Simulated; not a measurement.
# Band gap of WSSe/WSSe (bilayer of trigonal-prismatic sheets) from density functionals to GW

Which level of theory is worth its cost for the gap of WSSe/WSSe (bilayer of trigonal-prismatic sheets)?

Calculated with an electronic-structure code; density functionals, hybrids and G0W0, plane waves, PAW.

**1. The starting structure**

The cell holds 6 atoms: 2 W, 2 S and 2 Se. Its edges and angles: a = 3.221 Å, b = 3.221 Å, c = 42.000 Å, α = 90.0°, β = 90.0°, γ = 120.0°. Regions: layer 1 (WSSe), 3 atoms (1 W, 1 S and 1 Se); layer 2 (WSSe), 3 atoms (1 W, 1 S and 1 Se). Vacuum lies along c.

Coordinates:

```cif
data_structure
_symmetry_space_group_name_H-M 'P 1'
_symmetry_Int_Tables_number 1
_cell_length_a 3.2206
_cell_length_b 3.2206
_cell_length_c 42.0000
_cell_angle_alpha 90.000
_cell_angle_beta 90.000
_cell_angle_gamma 120.000
_cell_volume 377.27
loop_
_atom_site_label
_atom_site_type_symbol
_atom_site_fract_x
_atom_site_fract_y
_atom_site_fract_z
_atom_site_occupancy
W1 W 0.33333 0.66667 0.42914 1
S2 S 0.66667 0.33333 0.46577 1
Se3 Se 0.66667 0.33333 0.38822 1
W4 W 0.66667 0.33333 0.57088 1
S5 S 0.00000 0.00000 0.53422 1
Se6 Se 0.00000 0.00000 0.61178 1
```

The structure was relaxed with PBE-D3(BJ). At the settings of the band run the largest force is still 0.13 eV/Å. The runs that relaxed it are not among those shown. Spin-orbit coupling is left out unless a step names it. The Coulomb interaction is cut off across the vacuum.

**2. PBE on the 9×9×1 mesh**

Levels along a band path, at the cheap level, show where the edges lie and whether the meshes to come will hold them.

This step: DFT, PBE, plane waves, PAW; PAW set soft_1.

The input, input.yaml:

```yaml
crystal:
  lattice:
    - [3.2206075182, 0.0, 0.0]
    - [-1.6103037591, 2.7891279264, 0.0]
    - [0.0, 0.0, 42.0]
  atoms:
    - { symbol: W, position: [0.3333333333, 0.6666666667, 0.4291374954] }
    - { symbol: S, position: [0.6666666667, 0.3333333333, 0.4657719506] }
    - { symbol: Se, position: [0.6666666667, 0.3333333333, 0.3882239616] }
    - { symbol: W, position: [0.6666666667, 0.3333333333, 0.5708793871] }
    - { symbol: S, position: [0.0, 0.0, 0.5342191129] }
    - { symbol: Se, position: [0.0, 0.0, 0.6117760384] }
  periodic: [true, true, false]
kpoints:
  mp_grid: { grid: [9, 9, 1] }
  band_path:
    path:
      - [0, 0, 0]
      - [0.5, 0, 0]
      - [0.3333333333333, 0.3333333333333, 0]
      - [0, 0, 0]
    npoints: 10
hamiltonian:
  xc: pbe
  pseudopotentials: { kind: paw, paw: { folder: soft_1 } }
scf:
  occupations: { method: fermi_dirac, width: 0.02 }
  n_extra_bands: 6
output:
  eigenvalues: true
  forces: true
  stress: true
  write_density: true
  write_potential: true
  elf: true
  volumetric_format: npy
```

The run is started by

```bash
dft run input.yaml --threads 4 --pin off --max-ram 17510MiB --backend cpu --events-out ev --progress --plain --runs-dir out
```

Numbers of over 12 decimals in the logs are rounded to 6 here.

What it wrote:

```text
scf.n_extra_bands = 6 over 36 filled bands (N_el = 72.0): the run solves 42 bands
Engine: dft, aarch64-unknown-linux-gnu
Pseudopotentials: kind: paw
Pseudopotential: W, paw, valence charge 14, recommended cutoff 420 eV (normal), soft_1/W.paw
Pseudopotential: S, paw, valence charge 6, recommended cutoff 420 eV (normal), soft_1/S.paw
Pseudopotential: Se, paw, valence charge 16, recommended cutoff 420 eV (normal), soft_1/Se.paw
Functional definition: PBE
  parameter kappa = 0.804
  parameter beta = 0.066725
  exchange = pbe_x(kappa = kappa, mu = beta*pi^2/3)
  correlation = pbe_c(beta = beta)
Crystal: 6 atoms, lattice volume = 377.273 Å³
Basis set: ecut = 420 eV, 7485 PW (Γ), exchange–correlation on 48×48×576 points (8 copies of the dense FFT grid, shifted against one another)
Bands: 42, of which v1, the nominal top of the filled ones, is band 36 counted from 1 (35 counted from 0)
Symmetry: 6 space group operations
Space group: P3m1 (ITA 156), of the structure as read, at distance tolerance 7.2e-5 Å
k-points: 12 of 81 (time reversal used)
Non-local potential: W, projectors of the file, l = 0: 3, l = 1: 2, l = 2: 2, l = 3: 1
Non-local potential: S, projectors of the file, l = 0: 2, l = 1: 2, l = 2: 1
Non-local potential: Se, projectors of the file, l = 0: 2, l = 1: 2, l = 2: 3, l = 3: 1
PAW form: soft (Blöchl's): semilocal exchange-correlation on the pseudo side does not see the compensation charge
PAW one-centre angular grid: W, 590 points (default); XC on 64 Gauss nodes
PAW one-centre angular grid: S, 110 points (default); XC on 64 Gauss nodes
PAW one-centre angular grid: Se, 590 points (default); XC on 64 Gauss nodes
Initial density: superposition of atomic densities (neutral atoms: chi_scale 0, normalization atom)
Initial wavefunctions: pseudopotential atomic-orbital guess
Functional: x = pbe(κ = 0.804, μ = 0.219515), c = pbe(β = 0.066725)
SCF iter   1: F=—  HF=-33518.885006 eV  |F-HF|=—  |Δ(HF+E_count)|=         —  Δρ=2.21e-2  dr2=3.00e0  ethr=3.10e-3  ⟨swp⟩=15.1  Hψ=3264  notcnv=0
preconditioner: auto → Resta (q_TF=auto, 2.070 Å⁻¹)  ε∞=2.9  [insulator: Δε(μ)=1.211 eV  Ē_g=8.426 eV  σ=0.020 eV  W_gap=1.00  n_scr=26 (ndim 8)  ℏωp=11.5 eV  f_vac=0.685  D(μ)=0.00/eV (n_scr^D=0)  ε∞_Penn≈2.9  vacuum switching on, ρ_ref=5.1e-3 e/Å³]
SCF iter   2: F=—  HF=-33518.323472 eV  |F-HF|=—  |Δ(HF+E_count)|=   5.62e-1  Δρ=1.11e-2  dr2=1.40e0  ethr=3.10e-3  ⟨swp⟩=4.2  Hψ=1030  notcnv=0  defer=16
SCF iter   3: F=—  HF=-33518.263478 eV  |F-HF|=—  |Δ(HF+E_count)|=   6.00e-2  Δρ=7.06e-3  dr2=1.21e0  ethr=1.94e-3  ⟨swp⟩=4.4  Hψ=977  notcnv=0  defer=21
SCF iter   4: F=—  HF=-33518.150494 eV  |F-HF|=—  |Δ(HF+E_count)|=   1.13e-1  Δρ=2.52e-3  dr2=2.83e-2  ethr=1.68e-3  ⟨swp⟩=3.2  Hψ=848  notcnv=0  defer=19
SCF iter   5: F=—  HF=-33518.158850 eV  |F-HF|=—  |Δ(HF+E_count)|=   8.36e-3  Δρ=1.76e-3  dr2=1.17e-2  ethr=3.93e-5  ⟨swp⟩=4.1  Hψ=1237  notcnv=0  defer=19
SCF iter   6: F=—  HF=-33518.156951 eV  |F-HF|=—  |Δ(HF+E_count)|=   1.90e-3  Δρ=4.95e-4  dr2=1.09e-3  ethr=1.62e-5  ⟨swp⟩=3.2  Hψ=1048  notcnv=0  defer=19
SCF iter   7: F=—  HF=-33518.157153 eV  |F-HF|=—  |Δ(HF+E_count)|=   2.02e-4  Δρ=1.95e-4  dr2=2.05e-4  ethr=1.52e-6  ⟨swp⟩=3.1  Hψ=1009  notcnv=0  defer=19
SCF iter   8: F=—  HF=-33518.157218 eV  |F-HF|=—  |Δ(HF+E_count)|=   6.50e-5  Δρ=1.15e-4  dr2=5.80e-4  ethr=2.85e-7  ⟨swp⟩=4.7  Hψ=1322  notcnv=0  defer=19  recentre
SCF iter   9: F=—  HF=-33518.157191 eV  |F-HF|=—  |Δ(HF+E_count)|=   2.74e-5  Δρ=1.04e-4  dr2=5.62e-5  ethr=2.85e-7  ⟨swp⟩=3.0  Hψ=765  notcnv=0  defer=19
SCF iter  10: F=—  HF=-33518.157210 eV  |F-HF|=—  |Δ(HF+E_count)|=   1.90e-5  Δρ=2.04e-5  dr2=1.62e-6  ethr=7.80e-8  ⟨swp⟩=4.0  Hψ=1235  notcnv=0  defer=19
SCF iter  11: F=—  HF=-33518.157210 eV  |F-HF|=—  |Δ(HF+E_count)|=   2.62e-7  Δρ=8.00e-6  dr2=5.70e-7  ethr=2.25e-9  ⟨swp⟩=3.6  Hψ=1116  notcnv=0  defer=19
SCF iter  12: F=-33518.157210 eV  HF=-33518.157210 eV  |F-HF|=1.73e-8  |Δ(HF+E_count)|=   5.96e-8  Δρ=3.70e-6  dr2=7.43e-8  ethr=1.39e-10  ⟨swp⟩=26.8  Hψ=5872  notcnv=0
SCF 1 converged in 12 iterations: F = -33518.157210 eV  dr2 = 7.43e-8
[...]
NSCF: frozen V_eff on 31 k-points
WARN: The input density's exchange-correlation potential varies sharply where the density is thin. Do not read a vacuum level from v_tot or v_xc, or from such a field of the output density. On a cell that repeats whose density bears no net charge and no dipole along the vacuum's axis use v_es (v_loc + v_h of the components); under efield.dipole_correction with no amplitude use v_es + v_field, which holds any external [...]
SCF converged after 12 iterations
Free energy (F): -33518.157210 eV
Harris-Foulkes:  -33518.157210 eV  (|F-HF|=1.73e-8)
Internal energy: -33518.157210 eV  (E = F + TS)
E sigma→0 (E₀):  -33518.157210 eV
Fermi energy:    -3.869204 eV
--- Per-component energies (eV) ---
  E_band       = -2258.253101
  E_kinetic    = 1279.399077
  E_local      = -334160.429423  (includes V_loc(G=0)·N_el)
  E_nonlocal   = -690.135095
  E_hartree    = 166421.421267
  E_xc         = -884.950927
  E_vxc        = -811.116255  (∫ρ·V_xc dr)
  E_paw        = -22632.094520  (= ΣΔE_a)
  E_vpaw       = -718.746779  (= ΣTr[D̂ρ^β])
  E_aug_tail   = -0.000431  (compensation charges beyond the density's cutoff)
  E_ewald      = 157148.632843
  E_smearing   = -0.000000  (= −TS)
  E_closure    = 0.000000  (closes the sum)
  Σ components = -33518.157210   (vs F -33518.157210, Δ=0.00e0)
--- Forces (eV/Å), atoms counted from 1 ---
  atom   1  W      0.00000000     0.00000000    -0.08307681
  atom   2  S      0.00000000     0.00000000    -0.02260626
  atom   3  Se    -0.00000000    -0.00000000    -0.12677748
  atom   4  W      0.00000000     0.00000000     0.08190759
  atom   5  S      0.00000000    -0.00000000     0.02336877
  atom   6  Se     0.00000000    -0.00000000     0.12716991
  max |Σ_I F_I| component: 1.43e-5 eV/Å
--- 2D stress c σ (N/m, compression-positive) ---
        4.278605       0.000000       0.000000
       -0.000000       4.278605       0.000000
        0.000000       0.000000       0.000000
  P = ½ c Tr σ = 4.2786 N/m
--- Band table (eV; the first three rows and the last of 12) ---
  k-point 0: bands = [... 32 lower, -6.2037, -6.2037, -5.4939, -4.3976, -2.1568, -2.1568, -2.0008, -2.0008, ... 2 higher]
  k-point 1: bands = [... 32 lower, -6.3783, -6.2626, -5.5088, -4.7464, -2.5095, -2.4094, -2.2273, -2.1802, ... 2 higher]
  k-point 2: bands = [... 32 lower, -6.6092, -6.5420, -5.8213, -5.5705, -3.1094, -2.8213, -2.5190, -2.3475, ... 2 higher]
  k-point 11: bands = [... 32 lower, -7.4868, -7.3251, -5.0785, -4.9811, -3.2632, -3.1772, -2.0626, -1.9862, ... 2 higher]
```

Run time: 15 s. Hardware: 4 threads of Arm Neoverse V1, shared host; peak memory 0.89 GiB; 59 s of CPU time.

The column dr2 measures how far the density is from self-consistency, as an energy; F and HF (Harris–Foulkes) agree once it is small.

Numbers from this step:

- filled bands: 36
- gap: 1.024 eV
- valence top at: Γ
- conduction bottom at: k = (0.167, 0.167, 0.000)
- least direct gap: 1.718 eV
- cell height: 42 Å
- thickness between outer atoms: 9.389 Å
- ionisation potential (top face): 4.352 eV
- electron affinity (top face): 3.328 eV

The gap is indirect, with the least direct gap 0.69 eV higher.

**3. PBE+SOC on the 9×9×1 mesh**

The many-body steps leave out spin-orbit coupling, so its effect is taken from a two-component run, with twice the bands.

This step: DFT, PBE with spin-orbit coupling, plane waves, PAW; PAW set soft_1.

input.yaml, as its differences from that of step 2:

```diff
@@ -17,13 +17,16 @@
     path:
-      - [0, 0, 0]
-      - [0.5, 0, 0]
-      - [0.3333333333333, 0.3333333333333, 0]
-      - [0, 0, 0]
-    npoints: 10
+      - [0.0, 0.0, 0.0]
+      - [0.5, 0.0, 0.0]
+      - [0.3333333333, 0.3333333333, 0.0]
+      - [0.1666666667, 0.1666666667, 0.0]
+    npoints: 1
 hamiltonian:
   xc: pbe
-  pseudopotentials: { kind: paw, paw: { folder: soft_1 } }
+  pseudopotentials: { kind: paw_fr, paw: { folder: soft_1 } }
 scf:
   occupations: { method: fermi_dirac, width: 0.02 }
-  n_extra_bands: 6
+  n_extra_bands: 12
+magnetization:
+  noncollinear: true
+  spin_orbit: true
 output:
@@ -32,5 +35 @@
   stress: true
-  write_density: true
-  write_potential: true
-  elf: true
-  volumetric_format: npy
```

What it wrote:

```text
[...]
non-collinear run that drives no moment, with spin-orbit: no starting moment large enough to seed its density (crystal.atoms[].spin), no starting occupations that ask for one, no magnetisation constraint and no magnetic field, so the semilocal B_xc is pinned to zero
Crystal: 6 atoms, lattice volume = 377.273 Å³
Basis set: ecut = 420 eV, 7485 PW (Γ), exchange–correlation on 48×48×576 points (8 copies of the dense FFT grid, shifted against one another)
Bands: 84, of which v1, the nominal top of the filled ones, is band 72 counted from 1 (71 counted from 0)
Symmetry: 6 space group operations + 6 with time reversal
[...]
k-points: 12 of 81 (time reversal used)
Projection manifold: j_resolved (fully-relativistic pseudo-atomic orbitals)
[...]
atom   2  S      0.00000000    -0.00000000    -0.01998641
  atom   3  Se    -0.00000000    -0.00000000    -0.13707418
  atom   4  W      0.00000000     0.00000000     0.07425821
  atom   5  S      0.00000000    -0.00000000     0.02083366
  atom   6  Se    -0.00000000    -0.00000000     0.13723750
  max |Σ_I F_I| component: 2.02e-6 eV/Å
--- 2D stress c σ (N/m, compression-positive) ---
        4.258135      -0.000000       0.000000
        0.000000       4.258135       0.000000
        0.000000       0.000000       0.000000
  P = ½ c Tr σ = 4.2581 N/m
--- Band table (eV; the first three rows and the last of 12) ---
  k-point 0: bands = [... 68 lower, -5.4196, -5.4196, -4.3735, -4.3735, -2.2136, -2.2136, -2.1492, -2.1492, ... 8 higher]
  k-point 1: bands = [... 68 lower, -5.4628, -5.4547, -4.7285, -4.7209, -2.5567, -2.5270, -2.4375, -2.4087, ... 8 higher]
  k-point 2: bands = [... 68 lower, -5.7980, -5.7713, -5.5606, -5.5279, -3.1616, -3.1131, -2.8215, -2.7780, ... 8 higher]
  k-point 11: bands = [... 68 lower, -5.2804, -5.1822, -4.8476, -4.7498, -3.3028, -3.2649, -3.2135, -3.1772, ... 8 higher]
[key lines of the parts left out:]
SCF converged after 13 iterations
Magnetization: |M| = 0.0000 μB,  M = (+0.0000, +0.0000, +0.0000) μB
Free energy (F): -33567.730118 eV
Fermi energy:    -3.895059 eV
```

The job ended after 67 s (4 threads; peak memory 2.6 GiB; 4.3 min of CPU time).

This step gave:

```yaml
gap: 0.9111 eV
valence_top_at: Γ
conduction_bottom_at: k = (0.167, 0.167, 0.000)
least_direct_gap: 1.447 eV
cell_height: 42 Å
thickness_between_outer_atoms: 9.389 Å
ionisation_potential_top_face: 4.328 eV
electron_affinity_top_face: 3.417 eV
```

The gap stands −0.11 eV against PBE.

**4. HSE06 on the 6×6×1 mesh**

The screened hybrid is the usual rung above semilocal functionals: a quarter of exact exchange, cut off beyond a few ångström.

This step: DFT, HSE06, plane waves, PAW; PAW set soft_1.

input.yaml, as its differences from that of step 3:

```diff
@@ -14,3 +14,3 @@
 kpoints:
-  mp_grid: { grid: [9, 9, 1] }
+  mp_grid: { grid: [6, 6, 1] }
   band_path:
@@ -23,13 +23,8 @@
 hamiltonian:
-  xc: pbe
-  pseudopotentials: { kind: paw_fr, paw: { folder: soft_1 } }
+  xc: hse06
+  pseudopotentials: { kind: paw, paw: { folder: soft_1 } }
 scf:
-  occupations: { method: fermi_dirac, width: 0.02 }
-  n_extra_bands: 12
-magnetization:
-  noncollinear: true
-  spin_orbit: true
+  occupations: { method: fixed }
+  n_extra_bands: 6
 output:
   eigenvalues: true
-  forces: true
-  stress: true
```

What it wrote:

```text
[...]
davidson cushion auto → on  (no smearing: the cushion is to keep the highest requested band from converging to the state above it; pin scf.eigensolver.cushion to override)
Crystal: 6 atoms, lattice volume = 377.273 Å³
Basis set: ecut = 420 eV, 7485 PW (Γ)
Bands: 42, of which v1, the nominal top of the filled ones, is band 36 counted from 1 (35 counted from 0)
[... 1 set-up line as in the run before ...]
[...]
k-points: 7 of 36 (time reversal used)
[...]
k-point 0: bands = [... 32 lower, -6.7664, -6.7664, -5.9439, -4.7792, -1.8550, -1.8550, -1.6889, -1.6889, ... 2 higher]
  k-point 1: bands = [... 32 lower, -7.2038, -7.0071, -6.0918, -5.6006, -2.7011, -2.4761, -2.1187, -1.9525, ... 2 higher]
  k-point 2: bands = [... 32 lower, -6.9672, -6.8645, -6.8620, -6.6632, -2.6409, -2.3655, -2.3648, -2.2268, ... 2 higher]
  k-point 6: bands = [... 32 lower, -8.2759, -8.1131, -5.4666, -5.3697, -3.1595, -3.0754, -1.7354, -1.6564, ... 2 higher]
  the weakly bound empty levels are not read free of the cell's end (exact_exchange)
[key lines of the parts left out:]
Free energy (F): -33524.031479 eV
Fermi energy:    -4.779225 eV
```

It took 2.3 min on 4 threads; peak memory 5.9 GiB.

This step gave:

- gap: 1.560 eV
- valence top at: Γ
- conduction bottom at: k = (0.167, 0.167, 0.000)
- least direct gap: 2.210 eV
- ionisation potential (top face): 4.734 eV
- electron affinity (top face): 3.174 eV

The gap stands +0.54 eV against PBE.

**5. G0W0@PBE, 6×6×1 mesh, 556 empty bands, screening to 75 eV, PAW set soft_1 files**

G0W0 replaces the xc potential by the self-energy, built once from these orbitals. Only a window of levels is corrected, while the sums run over the empty bands that the input names. This step takes PAW set soft_1 files.

This step: G0W0 on PBE, plane waves, PAW; PAW set soft_1.

input.yaml, as its differences from that of step 4:

```diff
@@ -15,11 +15,4 @@
   mp_grid: { grid: [6, 6, 1] }
-  band_path:
-    path:
-      - [0.0, 0.0, 0.0]
-      - [0.5, 0.0, 0.0]
-      - [0.3333333333, 0.3333333333, 0.0]
-      - [0.1666666667, 0.1666666667, 0.0]
-    npoints: 1
 hamiltonian:
-  xc: hse06
+  xc: pbe
   pseudopotentials: { kind: paw, paw: { folder: soft_1 } }
@@ -27,4 +20,8 @@
   occupations: { method: fixed }
-  n_extra_bands: 6
-output:
-  eigenvalues: true
+  convergence: { dr2_threshold: 1.0e-10 }
+gw:
+  n_empty_bands: 556
+  ecut_chi: 75.0
+  qp_bands: [v2, c2]
+  qp_kpoints: band_edges
+  screening: { model: contour_deformation }
```

What it wrote:

```text
[...]
Crystal: 6 atoms, lattice volume = 377.273 Å³
Basis set: ecut = 420 eV, 7485 PW (Γ)
Bands: 44, of which v1, the nominal top of the filled ones, is band 36 counted from 1 (35 counted from 0)
[... 1 set-up line as in the run before ...]
[...]
k-points: 7 of 36 (time reversal used)
[...]
1    38     -2.7054   -13.2466    -3.6669   -17.3871  0.7477    -2.2259    -2.2317  root
[...]
6    35     -5.0767   -18.6268     0.6012   -17.9090  0.7423    -5.1935    -5.1933  root
     6    36     -4.9797   -18.6628     0.5994   -17.9510  0.7423    -5.0922    -5.0920  root
     6    37     -3.2626   -15.6392    -3.6472   -19.7970  0.7395    -2.7461    -2.7521  root
     6    38     -3.1771   -15.6251    -3.6429   -19.7790  0.7396    -2.6602    -2.6662  root
[key lines of the parts left out:]
SCF converged after 16 iterations
Free energy (F): -33518.154029 eV
Fermi energy:    -4.398274 eV
```

Wall time 11 min (4 threads); peak memory 7 GiB; 43 min of CPU time.

This step gave:

| Item | Value |
| --- | --- |
| bands summed | 592 |
| plane waves in the screening matrix | 539 |
| G0W0 gap on the mesh | 1.498 eV |
| k of the valence top | 0, 0, 0 |
| k of the conduction bottom | 0.1667, 0.1667, 0 |
| starting gap on the mesh | 1.026 eV |
| least direct G0W0 gap on the computed points | 2.340 eV |

The gap on the mesh goes from 1.03 eV to 1.50 eV, a correction of +0.47 eV. Between the two edge states, bare exchange in place of the xc potential would open the gap by 4.68 eV, and correlation takes back 4.20 eV.

**6. All levels together**

Times are wall times on 4 threads of Arm Neoverse V1, shared host, good to a factor of about two. G0W0 rows are gaps on the mesh, lowered by the amount that the mesh misses the start's edges, a rough step that assumes the same correction there, and left as they are where G0W0 moved an edge. Each GW time includes its own self-consistent start, and the row with a band path holds that path's cost.

```
   level   mesh  empty bands, cutoff  gap (eV)  least direct gap (eV)     time
     PBE  9×9×1                    -      1.02                   1.72     15 s
 PBE+SOC  9×9×1                    -      0.91                   1.45     67 s
   HSE06  6×6×1                    -      1.56                   2.21  2.3 min
G0W0@PBE  6×6×1           556, 75 eV      1.50                      -   11 min
```

**7. Results**

| Item | Value |
| --- | --- |
| PBE | 1.02 eV |
| PBE+SOC | 0.91 eV |
| HSE06 | 1.56 eV |
| G0W0@PBE | 1.50 eV (592 bands) |
| how G0W0 is read | gap on the mesh, lowered by the amount that the mesh misses the start's edges, a rough step that assumes the same correction there |
| known limits | not at the basis limit; coarse mesh for a sheet; no spin-orbit coupling |

The lowest rung within 0.25 eV of G0W0@PBE is HSE06 (1.56 eV). Of the functionals, HSE06 lies nearest G0W0@PBE (+0.06 eV), at 0.21 times its time. Spin-orbit coupling changes the PBE gap by −0.11 eV; only rows marked SOC hold it. Bands and cutoff are finite, so the gap is not at the basis limit. The miss can reach some tenths of an eV and take either sign; the mesh is an error of its own. The mesh in the plane is coarse for a sheet; gap and any exciton binding can still move on denser ones.

[Paths, hosts, dates, memory and timing lines, banners, echoed tables and standing remarks are left out of the program output.]

[Logs are printed without paths, hosts, clocks, repeated set-up lines and the standing remarks that a program may print on its own settings, such as how far it seeks lower states.]

[Runs of the session that timed out or met a known fault of the program may be left out.]

[Cells called generated may have been cut or substituted from an entry of the Crystallography Open Database or the Materials Project.]

[Hosts, paths, dates, database ids (printed as entryN), source tags and the programs' standing remarks are cut or masked in the printed files.]
